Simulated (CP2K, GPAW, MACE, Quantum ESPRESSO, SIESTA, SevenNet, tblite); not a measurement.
# Predicting plane-wave site energies from SevenNet 0: Ge in place of Si in Σ13 (510)[001] symmetric tilt boundary in Si with 11 % As, 4 of 8 solute atoms at the boundaries (76 atoms)

The cell holds 76 atoms: 8 As and 68 Si. Its edges and angles: a = 5.480 Å, b = 13.973 Å, c = 20.946 Å, α = 90.0°, β = 90.0°, γ = 90.0°. It derives from Si. Two grains of Si, mirror images, two boundaries a cell, the joint chosen and relaxed with the MACE-MP-0b2 potential; the cell scaled by Vegard's rule for 8 As among 76 atoms, 4 of them put at random on the 25 sites nearest the other grain and the rest on the 25 sites farthest from it; atoms relaxed with that potential at fixed cell. Lattice constants are starting values near those of PBE. Then the atoms were relaxed with MACE MP-0b3 medium in the fixed cell. Regions: lower grain, 40 atoms (5 As and 35 Si); upper grain, 36 atoms (33 Si and 3 As).

Calculated with Quantum ESPRESSO 7.5: PBE; plane waves, SSSP efficiency, 45/360 Ry; k-points Γ. The cheaper level is SevenNet 0, trained on PBE(+U) plane-wave data, no dispersion term. Each row is one cell with Ge in place of Si, relaxed with MACE MP-0b3 medium; both levels solve the same cells, and energies are counted from site Si37 at each level.

| energy from SevenNet 0 (eV) | energy from plane waves (eV) | site |
| --- | --- | --- |
| 0.000 | 0 | Si37 |
| 0.093 | 0.1933 | Si35 |
| 0.225 | ? | ? |
| 0.252 | 0.1413 | Si33 |
| 0.307 | 0.2502 | Si52 |

Task: Fit a straight line to the rows given and interpolate to the withheld row.

Worked fit:

Take u as the energy from SevenNet 0 and v as that from plane waves.

| u (eV) | v (eV) |
| --- | --- |
| 0 | 0 |
| 0.0929870 | 0.193287 |
| 0.252228 | 0.141266 |
| 0.307495 | 0.250219 |

With n = 4: mean u = 0.163177, mean v = 0.146193, Σ(u − ū)² = 0.060311, Σ(u − ū)(v − v̄) = 0.035124. Slope b = 0.035124 / 0.060311 = 0.58238; intercept a = v̄ − b ū = 0.051162.

At the withheld site u = 0.2255, and v = a + b u.

Prediction at 0.225: 0.1825 eV. The run gave 0.2320 eV, so the fit is low by 0.050 eV (21 % of the value).

The slope of 0.58 says that SevenNet 0 stretches the spread of the sites. Taken as it stands, without the line, its value misses the withheld site by 0.0065 eV. Among the rows given, the largest miss of the fit is at 0.093, by 0.088 eV (35 % of the range of the table).

Limits: Few sites, one cell. The geometries are those of MACE MP-0b3 medium, not of DFT.

Wall times in the study that this comes from, which may hold more runs than are used here (76 atoms), on shared hosts:

| program | run | level | formula | k-mesh | basis | hardware | runs | wall time |
| --- | --- | --- | --- | --- | --- | --- | --- | --- |
| Quantum ESPRESSO's pw.x | SCF | PBE | Si17As2; Si67GeAs8 | 1×1×1 | – | 4 MPI ranks of Arm Neoverse V2 | 6 | 2.4 to 2.9 min each |

[Hosts, paths, dates, database ids (printed as entryN), source tags and the programs' standing remarks are cut or masked in the printed files.]
